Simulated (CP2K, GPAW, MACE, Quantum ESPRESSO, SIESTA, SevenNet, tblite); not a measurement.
# Predicting plane-wave site energies from SIESTA DZP, PBE: Ge in place of Si in Σ13 (510)[001] symmetric tilt boundary in Si with 11 % As, 4 of 8 solute atoms at the boundaries (76 atoms)

The cell holds 76 atoms: 8 As and 68 Si. Cell: a = 5.480 Å, b = 13.973 Å, c = 20.946 Å, α = 90.0°, β = 90.0°, γ = 90.0°. It derives from Si. Two grains of Si, mirror images, two boundaries a cell, the joint chosen and relaxed with the MACE-MP-0b2 potential; the cell scaled by Vegard's rule for 8 As among 76 atoms, 4 of them put at random on the 25 sites nearest the other grain and the rest on the 25 sites farthest from it; atoms relaxed with that potential at fixed cell. Lattice constants are starting values near those of PBE. Then the atoms were relaxed with MACE MP-0b3 medium in the fixed cell. Regions: lower grain, 40 atoms (5 As and 35 Si); upper grain, 36 atoms (33 Si and 3 As).

Calculated with Quantum ESPRESSO 7.5: PBE; plane waves, SSSP efficiency, 45/360 Ry; k-points Γ. The cheaper level is PBE; DZP orbitals, shift 0.01 Ry, mesh 300 Ry; k-points Γ. Each row is one cell with Ge in place of Si, relaxed with MACE MP-0b3 medium; both levels solve the same cells, and energies are counted from site Si37 at each level.

| energy from SIESTA DZP, PBE (eV) | energy from plane waves (eV) | site |
| --- | --- | --- |
| 0.000 | 0 | Si37 |
| 0.200 | 0.1413 | Si33 |
| 0.271 | 0.1933 | Si35 |
| 0.284 | ? | ? |
| 0.300 | 0.2502 | Si52 |

Task: Fit a straight line to the rows given and interpolate to the withheld row.

**Working.**

Take u as the energy from SIESTA DZP, PBE and v as that from plane waves.

```
  u (eV)    v (eV)
       0         0
0.200136  0.141266
0.270793  0.193287
0.299970  0.250219
```

With n = 4: mean u = 0.192725, mean v = 0.146193, Σ(u − ū)² = 0.054794, Σ(u − ū)(v − v̄) = 0.042971. Slope b = 0.042971 / 0.054794 = 0.78424; intercept a = v̄ − b ū = -0.0049485.

At the withheld site u = 0.2839, and v = a + b u.

Prediction at 0.284: 0.2177 eV. The run gave 0.2320 eV, so the fit is low by 0.014 eV (6.1 % of the value).

The slope of 0.78 says that SIESTA DZP, PBE stretches the spread of the sites. Taken as it stands, without the line, its value misses the withheld site by 0.052 eV. Among the rows given, the largest miss of the fit is at 0.300, by 0.020 eV (8.0 % of the range of the table).

Limits: Few sites, one cell. The geometries are those of MACE MP-0b3 medium, not of DFT.

Measured cost of this study's runs, whether or not they are used above (76 atoms), on shared hosts:

| program | run | level | formula | k-mesh | basis | hardware | runs | wall time |
| --- | --- | --- | --- | --- | --- | --- | --- | --- |
| Quantum ESPRESSO's pw.x | SCF | PBE | Si17As2; Si67GeAs8 | 1×1×1 | – | 4 MPI ranks of Arm Neoverse V2 | 6 | 2.4 to 2.9 min each |

[Logs are printed without paths, hosts, clocks, repeated set-up lines and the standing remarks that a program may print on its own settings, such as how far it seeks lower states.]

[Hosts, paths, dates, database ids (printed as entryN), source tags and the programs' standing remarks are cut or masked in the printed files.]
